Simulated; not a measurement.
## Simulated STM of Cu(110)-(1x2)-As, longbridge site

Aim: Tersoff-Hamann images and vacuum spectra of Cu(110)-(1x2)-As, longbridge site.

Method: plane-wave DFT, PBE-D3(BJ), built-in PAW, in the first sound run; inputs show where later runs differ.

**1. The starting structure**

The cell holds 11 atoms: 10 Cu and 1 As. Cell: a = 7.220 Å, b = 2.553 Å, c = 23.920 Å, α = 90.0°, β = 90.0°, γ = 90.0°. Vacuum lies along c.

**2. Relaxation**

The structure is relaxed first, because levels and dipoles at a surface follow the positions of the outer atoms.

File input.yaml:

```yaml
crystal:
  lattice:
    - [7.22, 0.0, 0.0]
    - [0.0, 2.5526554801, 0.0]
    - [0.0, 0.0, 23.9202707393]
  atoms:
    - { symbol: Cu, position: [0.0, 0.0, 0.3553471486] }
    - { symbol: Cu, position: [0.5, 0.0, 0.3553471486] }
    - { symbol: Cu, position: [0.25, 0.5, 0.4087047277] }
    - { symbol: Cu, position: [0.75, 0.5, 0.4087047277] }
    - { symbol: Cu, position: [0.0, 0.0, 0.4620623069] }
    - { symbol: Cu, position: [0.5, 0.0, 0.4620623069] }
    - { symbol: Cu, position: [0.25, 0.5, 0.5154198861] }
    - { symbol: Cu, position: [0.75, 0.5, 0.5154198861] }
    - { symbol: Cu, position: [0.0, 0.0, 0.5687774653] }
    - { symbol: Cu, position: [0.5, 0.0, 0.5687774653] }
    - { symbol: As, position: [0.25, 0.0, 0.6446528514] }
kpoints:
  mp_grid: { grid: [4, 11, 1] }
hamiltonian:
  xc: pbe
  dispersion: d3bj
scf:
  occupations: { method: fermi_dirac, width: 0.1 }
  convergence: { dr2_threshold: 1.0e-08 }
efield:
  axis: 3
  dipole_correction: true
  ramp_position: 0.97
  ramp_width: 0.06
relax:
  f_tol: 0.015
  max_steps: 90
  constraints: [{ sites: [0, 1, 2, 3] }]
output:
  write_potential: true
  write_density: true
  volumetric_format: npy
```

The run is started by

```sh
> dft run input.yaml --threads 4 --pin off --max-ram 12288MiB --backend cpu --events-out ev --progress --plain --runs-dir out
```

Numbers of over 12 decimals in the logs are rounded to 6 here.

What it wrote:

```text
Engine: dft, aarch64-unknown-linux-gnu
Pseudopotentials: kind: paw
Pseudopotential: Cu, paw, valence charge 19, recommended cutoff 420 eV (normal), Cu.paw
Pseudopotential: As, paw, valence charge 15, recommended cutoff 420 eV (normal), As.paw
Functional definition: PBE
  parameter kappa = 0.804
  parameter beta = 0.066725
  exchange = pbe_x(kappa = kappa, mu = beta*pi^2/3)
  correlation = pbe_c(beta = beta)
Crystal: 11 atoms, lattice volume = 440.855 Å³
Basis set: ecut = 420 eV, 8659 PW (Γ), exchange–correlation on 100×36×320 points (8 copies of the dense FFT grid, shifted against one another)
Bands: 123, of which v1, the nominal top of the filled ones, is band 103 counted from 1 (102 counted from 0)
Symmetry: 4 space group operations
Space group: Pmm2 (ITA 25), of the structure as read, at distance tolerance 7.6e-5 Å
k-points: 18 of 44
Non-local potential: Cu, projectors of the file, l = 0: 3, l = 1: 2, l = 2: 3, l = 3: 1
Non-local potential: As, projectors of the file, l = 0: 2, l = 1: 2, l = 2: 3, l = 3: 1
PAW form: soft (Blöchl's): semilocal exchange-correlation on the pseudo side does not see the compensation charge
PAW one-centre angular grid: Cu, 590 points (default); XC on 64 Gauss nodes
PAW one-centre angular grid: As, 590 points (default); XC on 64 Gauss nodes
Initial density: superposition of atomic densities (neutral atoms: chi_scale 0, normalization atom), corrected by the library's trained network
Initial wavefunctions: pseudopotential atomic-orbital guess
Functional: x = pbe(κ = 0.804, μ = 0.219515), c = pbe(β = 0.066725)
SCF iter   1: F=—  HF=-71108.973014 eV  |F-HF|=—  |Δ(HF+E_count)|=         —  Δρ=2.96e-3  dr2=3.46e-1  ethr=1.77e-3  p=-0.038 e·Å  D=-1.55e-2 V/Å  ΔV_dip=0.37 eV  dr2_dipole=1.34e-1  V_vac-E_F(+/−)=4.58/4.21 eV  ⟨swp⟩=7.6  Hψ=9294  notcnv=0  defer=91
efield: sawtooth ramp at fractional position 0.9700 (set: `efield.ramp_position`, or a place that a band, a saddle search or an elastic batch's reference lends), width 0.0600; the density the first Hamiltonian is built on has a dipole p = -0.038 e·Å; the dipole correction subtracts the counter field D = -1.55e-2 V/Å, which shifts the + side's vacuum level by +0.37 eV against the − side's; the planar-averaged density in the ramp window peaks in size at 7.9e-6 e/Å³
preconditioner: auto → LDOS  [metal: Δε(μ)=0.034 eV  Ē_g=7.672 eV  σ=0.100 eV  W_gap=0.08  n_scr=78 (ndim 8)  ℏωp=19.0 eV  f_vac=0.632  D(μ)=4.03/eV (n_scr^D=22)  β→1.0]
SCF iter   2: F=—  HF=-71108.979414 eV  |F-HF|=—  |Δ(HF+E_count)|=   6.40e-3  Δρ=4.29e-3  dr2=6.61e-2  ethr=1.69e-4  p=-0.022 e·Å  D=-9.01e-3 V/Å  ΔV_dip=0.22 eV  dr2_dipole=4.86e-4  V_vac-E_F(+/−)=4.57/4.35 eV  ⟨swp⟩=2.0  Hψ=3805  notcnv=0  defer=155
SCF iter   3: F=—  HF=-71108.970994 eV  |F-HF|=—  |Δ(HF+E_count)|=   8.42e-3  Δρ=2.60e-3  dr2=1.78e-2  ethr=3.22e-5  p=-0.020 e·Å  D=-8.30e-3 V/Å  ΔV_dip=0.20 eV  dr2_dipole=6.36e-4  V_vac-E_F(+/−)=4.54/4.35 eV  ⟨swp⟩=2.0  Hψ=3849  notcnv=0  defer=155
SCF iter   4: F=—  HF=-71108.967259 eV  |F-HF|=—  |Δ(HF+E_count)|=   3.73e-3  Δρ=5.26e-4  dr2=1.53e-3  ethr=8.70e-6  p=-0.020 e·Å  D=-8.09e-3 V/Å  ΔV_dip=0.19 eV  dr2_dipole=1.91e-4  V_vac-E_F(+/−)=4.53/4.33 eV  ⟨swp⟩=2.2  Hψ=3122  notcnv=0  defer=155
SCF iter   5: F=—  HF=-71108.967134 eV  |F-HF|=—  |Δ(HF+E_count)|=   1.26e-4  Δρ=2.95e-4  dr2=3.39e-4  ethr=7.48e-7  p=-0.019 e·Å  D=-7.89e-3 V/Å  ΔV_dip=0.19 eV  dr2_dipole=2.69e-5  V_vac-E_F(+/−)=4.53/4.34 eV  ⟨swp⟩=2.8  Hψ=3227  notcnv=0  defer=155
SCF iter   6: F=—  HF=-71108.967114 eV  |F-HF|=—  |Δ(HF+E_count)|=   2.01e-5  Δρ=7.85e-5  dr2=3.98e-5  ethr=1.65e-7  p=-0.019 e·Å  D=-7.80e-3 V/Å  ΔV_dip=0.19 eV  dr2_dipole=2.68e-8  V_vac-E_F(+/−)=4.53/4.34 eV  ⟨swp⟩=2.0  Hψ=2998  notcnv=0  defer=155
SCF iter   7: F=—  HF=-71108.967145 eV  |F-HF|=—  |Δ(HF+E_count)|=   3.16e-5  Δρ=5.79e-5  dr2=1.44e-5  ethr=1.94e-8  p=-0.019 e·Å  D=-7.77e-3 V/Å  ΔV_dip=0.19 eV  dr2_dipole=9.43e-8  V_vac-E_F(+/−)=4.53/4.35 eV  ⟨swp⟩=2.0  Hψ=3063  notcnv=0  defer=155
SCF iter   8: F=—  HF=-71108.966999 eV  |F-HF|=—  |Δ(HF+E_count)|=   1.46e-4  Δρ=2.74e-5  dr2=3.20e-6  ethr=7.03e-9  p=-0.019 e·Å  D=-7.76e-3 V/Å  ΔV_dip=0.19 eV  dr2_dipole=1.54e-8  V_vac-E_F(+/−)=4.53/4.35 eV  ⟨swp⟩=2.0  Hψ=3159  notcnv=0  defer=155
SCF iter   9: F=—  HF=-71108.967000 eV  |F-HF|=—  |Δ(HF+E_count)|=   1.68e-6  Δρ=6.32e-6  dr2=1.94e-7  ethr=1.56e-9  p=-0.019 e·Å  D=-7.75e-3 V/Å  ΔV_dip=0.19 eV  dr2_dipole=1.63e-9  V_vac-E_F(+/−)=4.53/4.35 eV  ⟨swp⟩=2.0  Hψ=3116  notcnv=0  defer=155
SCF iter  10: F=—  HF=-71108.967001 eV  |F-HF|=—  |Δ(HF+E_count)|=   7.12e-7  Δρ=6.06e-6  dr2=1.23e-7  ethr=9.47e-11  p=-0.019 e·Å  D=-7.75e-3 V/Å  ΔV_dip=0.19 eV  dr2_dipole=2.21e-10  V_vac-E_F(+/−)=4.53/4.35 eV  ⟨swp⟩=2.8  Hψ=3597  notcnv=0  defer=155
SCF iter  11: F=—  HF=-71108.967001 eV  |F-HF|=—  |Δ(HF+E_count)|=   4.65e-8  Δρ=1.41e-6  dr2=1.28e-8  ethr=5.99e-11  p=-0.019 e·Å  D=-7.75e-3 V/Å  ΔV_dip=0.19 eV  dr2_dipole=1.74e-11  V_vac-E_F(+/−)=4.53/4.35 eV  ⟨swp⟩=2.0  Hψ=2958  notcnv=0  defer=155
SCF iter  12: F=-71108.967001 eV  HF=-71108.967001 eV  |F-HF|=3.15e-8  |Δ(HF+E_count)|=   2.78e-8  Δρ=9.68e-7  dr2=4.77e-9  ethr=4.88e-12  p=-0.019 e·Å  D=-7.75e-3 V/Å  ΔV_dip=0.19 eV  dr2_dipole=4.95e-14  V_vac-E_F(+/−)=4.53/4.35 eV  ⟨swp⟩=8.6  Hψ=13400  notcnv=0
SCF 1 converged in 12 iterations: F = -71108.967001 eV  dr2 = 4.77e-9
  greatest PAW one-centre occupation: 1.000 electrons in one spin orbital (limit 2), on the Cu atom at site 0 (counted from 0), in its partial waves of l = 0
relax step   1: F+E_penalty+E_count = -71108.96700131 eV  Δ(F+E_penalty+E_count) = +0.000e0 eV  max|allowed force component| = 1.170e0 eV/Å  Δτ_max = 0.0000 Å  (12 SCF iters, accepted)
Initial density: handed on by an earlier stage of this run
Initial wavefunctions: those handed on with the density
iter 1 solved again at ethr=1.35e-5 eV; its pass at ethr=3.10e-3 eV (dr2=2.76e-2 eV) is discarded
SCF iter   1: F=—  HF=-71109.149926 eV  |F-HF|=—  |Δ(HF+E_count)|=         —  Δρ=3.17e-3  dr2=2.79e-2  ethr=1.35e-5  p=-0.019 e·Å  D=-7.75e-3 V/Å  ΔV_dip=0.19 eV  dr2_dipole=1.94e-4  V_vac-E_F(+/−)=4.53/4.35 eV  ⟨swp⟩=2.1  Hψ=8814  notcnv=0  defer=135
[...]
relax step   3: F+E_penalty+E_count = -71109.23196157 eV  Δ(F+E_penalty+E_count) = -8.627e-2 eV  max|allowed force component| = 2.377e-1 eV/Å  Δτ_max = 0.1959 Å  (11 SCF iters, accepted)
[...]
relax step   4: F+E_penalty+E_count = -71109.28195130 eV  Δ(F+E_penalty+E_count) = -4.999e-2 eV  max|allowed force component| = 1.681e-1 eV/Å  Δτ_max = 0.1743 Å  (12 SCF iters, accepted)
[...]
relax step   5: F+E_penalty+E_count = -71109.28762092 eV  Δ(F+E_penalty+E_count) = -5.670e-3 eV  max|allowed force component| = 2.625e-2 eV/Å  Δτ_max = 0.0418 Å  (10 SCF iters, accepted)
SCF iter   1: F=—  HF=-71109.288541 eV  |F-HF|=—  |Δ(HF+E_count)|=         —  Δρ=7.24e-4  dr2=1.18e-3  ethr=5.67e-6  p=-0.019 e·Å  D=-7.61e-3 V/Å  ΔV_dip=0.18 eV  dr2_dipole=7.27e-7  V_vac-E_F(+/−)=4.49/4.31 eV  ⟨swp⟩=3.3  Hψ=4606  notcnv=0  defer=165
efield: sawtooth ramp at fractional position 0.9700 (set: `efield.ramp_position`, or a place that a band, a saddle search or an elastic batch's reference lends), width 0.0600; the density the first Hamiltonian is built on has a dipole p = -0.019 e·Å; the dipole correction subtracts the counter field D = -7.61e-3 V/Å, which shifts the + side's vacuum level by +0.18 eV against the − side's; the planar-averaged density in the ramp window peaks in size at 4.1e-6 e/Å³
preconditioner: auto → LDOS  [metal: Δε(μ)=0.004 eV  Ē_g=7.927 eV  σ=0.100 eV  W_gap=0.01  n_scr=78 (ndim 8)  ℏωp=19.0 eV  f_vac=0.644  D(μ)=4.50/eV (n_scr^D=24)  β→1.0]
SCF iter   2: F=—  HF=-71109.288145 eV  |F-HF|=—  |Δ(HF+E_count)|=   3.96e-4  Δρ=3.92e-4  dr2=5.22e-4  ethr=5.76e-7  p=-0.018 e·Å  D=-7.44e-3 V/Å  ΔV_dip=0.18 eV  dr2_dipole=1.44e-5  V_vac-E_F(+/−)=4.49/4.31 eV  ⟨swp⟩=2.1  Hψ=4296  notcnv=0  defer=165
SCF iter   3: F=—  HF=-71109.288094 eV  |F-HF|=—  |Δ(HF+E_count)|=   5.12e-5  Δρ=3.97e-4  dr2=4.04e-4  ethr=2.55e-7  p=-0.019 e·Å  D=-7.65e-3 V/Å  ΔV_dip=0.18 eV  dr2_dipole=4.67e-7  V_vac-E_F(+/−)=4.50/4.31 eV  ⟨swp⟩=2.1  Hψ=3899  notcnv=0  defer=165
SCF iter   4: F=—  HF=-71109.288009 eV  |F-HF|=—  |Δ(HF+E_count)|=   8.43e-5  Δρ=1.15e-4  dr2=3.65e-5  ethr=1.97e-7  p=-0.019 e·Å  D=-7.64e-3 V/Å  ΔV_dip=0.18 eV  dr2_dipole=5.44e-9  V_vac-E_F(+/−)=4.49/4.31 eV  ⟨swp⟩=2.0  Hψ=2932  notcnv=0  defer=165
SCF iter   5: F=—  HF=-71109.288024 eV  |F-HF|=—  |Δ(HF+E_count)|=   1.47e-5  Δρ=7.00e-5  dr2=1.27e-5  ethr=1.78e-8  p=-0.019 e·Å  D=-7.61e-3 V/Å  ΔV_dip=0.18 eV  dr2_dipole=1.71e-9  V_vac-E_F(+/−)=4.49/4.31 eV  ⟨swp⟩=2.0  Hψ=3348  notcnv=0  defer=165
SCF iter   6: F=—  HF=-71109.287914 eV  |F-HF|=—  |Δ(HF+E_count)|=   1.10e-4  Δρ=1.48e-5  dr2=7.59e-7  ethr=6.19e-9  p=-0.019 e·Å  D=-7.62e-3 V/Å  ΔV_dip=0.18 eV  dr2_dipole=2.76e-10  V_vac-E_F(+/−)=4.49/4.31 eV  ⟨swp⟩=2.0  Hψ=2963  notcnv=0  defer=165
SCF iter   7: F=—  HF=-71109.287914 eV  |F-HF|=—  |Δ(HF+E_count)|=   4.71e-7  Δρ=4.86e-6  dr2=8.44e-8  ethr=3.70e-10  p=-0.019 e·Å  D=-7.62e-3 V/Å  ΔV_dip=0.18 eV  dr2_dipole=4.09e-9  V_vac-E_F(+/−)=4.49/4.31 eV  ⟨swp⟩=2.1  Hψ=3776  notcnv=0  defer=165
SCF iter   8: F=—  HF=-71109.287915 eV  |F-HF|=—  |Δ(HF+E_count)|=   2.67e-7  Δρ=2.46e-6  dr2=1.87e-8  ethr=4.12e-11  p=-0.019 e·Å  D=-7.61e-3 V/Å  ΔV_dip=0.18 eV  dr2_dipole=6.82e-10  V_vac-E_F(+/−)=4.49/4.31 eV  ⟨swp⟩=2.0  Hψ=3064  notcnv=0  defer=165
SCF iter   9: F=-71109.287915 eV  HF=-71109.287915 eV  |F-HF|=1.49e-8  |Δ(HF+E_count)|=   1.07e-7  Δρ=7.23e-7  dr2=2.06e-9  ethr=4.88e-12  p=-0.019 e·Å  D=-7.61e-3 V/Å  ΔV_dip=0.18 eV  dr2_dipole=2.04e-10  V_vac-E_F(+/−)=4.49/4.31 eV  ⟨swp⟩=9.1  Hψ=14638  notcnv=0
SCF 6 converged in 9 iterations: F = -71109.287915 eV  dr2 = 2.06e-9
relax step   6: F+E_penalty+E_count = -71109.28791487 eV  Δ(F+E_penalty+E_count) = -2.940e-4 eV  max|allowed force component| = 5.331e-3 eV/Å  Δτ_max = 0.0101 Å  (9 SCF iters, accepted)
NSCF: frozen V_eff on 18 k-points
the band table was solved once a step of the walk had ended and its energy, with any forces and stress, was formed, with the checks that follow a solve (11631 applications of the Hamiltonian). They found nothing against the state; the energy, forces and stress were not computed again (output.eigenvalues in the input reference)
WARN: The output density's exchange-correlation potential varies sharply where the density is thin. Do not read a vacuum level from v_tot or v_xc, or from such a field of the output density. On a cell that repeats whose density bears no net charge and no dipole along the vacuum's axis use v_es (v_loc + v_h of the components); under efield.dipole_correction with no amplitude use v_es + v_field, which holds any externa [...]
SCF converged after 9 iterations
Free energy (F): -71109.287915 eV
Harris-Foulkes:  -71109.287915 eV  (|F-HF|=1.49e-8)
Internal energy: -71109.145394 eV  (E = F + TS)
E sigma→0 (E₀):  -71109.216654 eV
Entropy (-TS):   -0.142521 eV (-12.956 meV/atom)
Fermi energy:    2.010153 eV
Dipole field:    D = -0.007601 V/Å  (p = -0.018518 e·Å, saw-weighted, corrected)
Work function:   Φ+ = 4.4935 eV   Φ− = 4.3117 eV
Levels:          The Fermi level and band energies are counted from a zero that moves with the ramp; work functions are not
--- Per-component energies (eV) ---
  E_band       = -6732.895563
  E_kinetic    = 3100.533304
  E_local      = -459414.093735  (includes V_loc(G=0)·N_el)
  E_nonlocal   = 3242.964154
  E_hartree    = 225938.691378
  E_xc         = -969.109166
  E_vxc        = -1227.023159  (∫ρ·V_xc dr)
  E_paw        = -18477.557791  (= ΣΔE_a)
  E_vpaw       = -4311.634622  (= ΣTr[D̂ρ^β])
  E_aug_tail   = 0.002795  (compensation charges beyond the density's cutoff)
  E_efield     = 0.000070  (sawtooth field / dipole correction)
  E_vefield    = -1.019224  (∫n·V_field dr)
  E_ewald      = 175473.853801
  E_disp       = -4.430205  (pairwise vdW)
  E_smearing   = -0.142521  (= −TS)
  E_closure    = 0.000000  (closes the sum)
  Σ components = -71109.287915   (vs F -71109.287915, Δ=0.00e0)
--- Forces (eV/Å), atoms counted from 1 ---
  atom   1  Cu    -0.02027026     0.00000000     0.42644308
  atom   2  Cu     0.02027026     0.00000000     0.42644308
  atom   3  Cu     0.00000000     0.00000000    -0.27734932
  atom   4  Cu     0.00000000     0.00000000    -0.57143638
  atom   5  Cu    -0.00410822     0.00000000    -0.00533082
  atom   6  Cu     0.00410822     0.00000000    -0.00533082
  atom   7  Cu     0.00000000     0.00000000     0.00301452
  atom   8  Cu     0.00000000     0.00000000     0.00433024
  atom   9  Cu    -0.00380938     0.00000000    -0.00131069
  atom  10  Cu     0.00380938     0.00000000    -0.00131069
  atom  11  As     0.00000000     0.00000000     0.00181917
  max |Σ_I F_I| component: 1.86e-5 eV/Å
--- Band table (eV; the first three rows and the last of 18) ---
  k-point 0: bands = [... 99 lower, 0.5421, 0.5805, 0.6393, 0.7750, 0.8142, 1.3142, 2.5359, 3.3522, ... 16 higher]
  k-point 1: bands = [... 99 lower, 0.5313, 0.6286, 0.7177, 0.9054, 1.1923, 1.8387, 2.7281, 3.5755, ... 16 higher]
  k-point 2: bands = [... 99 lower, 0.5760, 0.8866, 1.0143, 1.3494, 1.8489, 2.7243, 3.2811, 4.1836, ... 16 higher]
  k-point 17: bands = [... 99 lower, 2.0117, 2.2179, 2.7180, 2.9970, 3.0030, 4.0453, 4.3365, 4.7936, ... 16 higher]
--- Relaxed structure (6 steps of the walk, 6 accepted, 0 SCFs on fresh bases) ---
  F+E_penalty+E_count = -71109.28791487 eV   max|allowed force component| = 5.331e-3 eV/Å
  atoms:
    - { symbol: Cu, position: [0.0, 0.0, 0.3553471486] }
    - { symbol: Cu, position: [0.5, 0.0, 0.3553471486] }
    - { symbol: Cu, position: [0.25, 0.5, 0.408705] }
    - { symbol: Cu, position: [0.750000, 0.5, 0.408705] }
    - { symbol: Cu, position: [0.00505355, 0.0, 0.460820] }
    - { symbol: Cu, position: [0.494946, 0.0, 0.460820] }
    - { symbol: Cu, position: [0.25, 0.5, 0.518099] }
    - { symbol: Cu, position: [0.750000, 0.5, 0.510717] }
    - { symbol: Cu, position: [-0.026256, 0.0, 0.565951] }
    - { symbol: Cu, position: [0.526256, 0.0, 0.565951] }
    - { symbol: As, position: [0.25, 0.0, 0.619649] }
```

The job ended after 3.6 min (4 threads of Arm Neoverse V1, shared host; peak memory 1.7 GiB; 14 min of CPU time).

Relaxation path:

```csv
step,energy less that of the first step (eV),largest force component (eV/Å)
1,0.0000,1.1704
2,-0.1787,0.6722
3,-0.2650,0.2377
4,-0.3149,0.1681
5,-0.3206,0.0263
6,-0.3209,0.0053
```

Forces are held to the 4 operations that the run works with; a distortion that breaks them can't arise in this run.

The atoms that moved most (Å):

```csv
atom,dx,dy,dz,length
As11,0.000,0.000,-0.598,0.598
Cu10,0.190,0.000,-0.068,0.201
Cu9,-0.190,0.000,-0.068,0.201
Cu8,0.000,0.000,-0.112,0.112
Cu7,0.000,0.000,0.064,0.064
Cu6,-0.036,0.000,-0.030,0.047
Cu5,0.036,0.000,-0.030,0.047
```

This step gave:

* energy at zero smearing: -71109.2167 eV
* work function, upper face: 4.493 eV
* work function, lower face: 4.312 eV
* dipole along the normal: -0.01852 e·Å
* step between the vacuum levels: 0.1818 eV

The relaxation took 6 steps and lowered the energy by 0.32 eV; the largest force on the free atoms ends at 0.0053 eV/Å.

The work function of the upper face is 4.49 eV.

(Part 1 of 3 ends here.)

[Logs are printed without paths, hosts, clocks, repeated set-up lines and the standing remarks that a program may print on its own settings, such as how far it seeks lower states.]

[Hosts, paths, dates, database ids (printed as entryN), source tags and the programs' standing remarks are cut or masked in the printed files.]
